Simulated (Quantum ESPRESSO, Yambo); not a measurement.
An input for Yambo 5.3.0 (TiO2 (1T monolayer)):

```
HF_and_locXC
gw0
dyson
ppa
em1d
rim_cut
rim_w
RandQpts= 3000000
RandGvec= 100 RL
CUTGeo= "slab z"
RandGvecW= 9 RL
EXXRLvcs= 76 Ry
VXCRLvcs= 304 Ry
Chimod= "HARTREE"
% BndsRnXp
 1 | 42 |
%
NGsBlkXp= 5.5 Ry
% LongDrXp
 1 | 1 | 0 |
%
% GbndRnge
 1 | 42 |
%
DysSolver= "n"
ExtendOut
PPAPntXp= 27.21138 eV
% QPkrange
 1 | 12 | 7 | 17 |
%
GfnQPdb= "E < ./gw8_fix/ndb.QP"
XfnQPdb= "E < ./gw8_fix/ndb.QP"
```

```sh
OMP_NUM_THREADS=1 mpirun -n 4 yambo -F gw9.in -J gw9 -C gw9 > gw9.log
```

The stored states that it reads are on a 9×9×1 mesh. The cell holds 3 atoms: 1 Ti and 2 O. Its edges and angles: a = 2.989 Å, b = 2.989 Å, c = 14.000 Å, α = 90.0°, β = 90.0°, γ = 120.0°. Vacuum lies along c.

Estimate wall time and host memory on 4 MPI ranks of Arm Neoverse V1, shared host.

It took 8.4 min; on shared hardware allow 4.2 min to 17 min. Peak host memory was 2.9 GiB.

The screening grows as filled bands × empty bands × pairs of k points, times the square of the screening basis for the matrix.

[Paths, hosts, dates, memory and timing lines, banners, echoed tables and standing remarks are left out of the program output.]

[Logs are printed without paths, hosts, clocks, repeated set-up lines and the standing remarks that a program may print on its own settings, such as how far it seeks lower states.]

[Runs of the session that timed out or met a known fault of the program may be left out.]

[Hosts, paths, dates, database ids (printed as entryN), source tags and the programs' standing remarks are cut or masked in the printed files.]

[This study's Quantum ESPRESSO runs used version 7.5.]
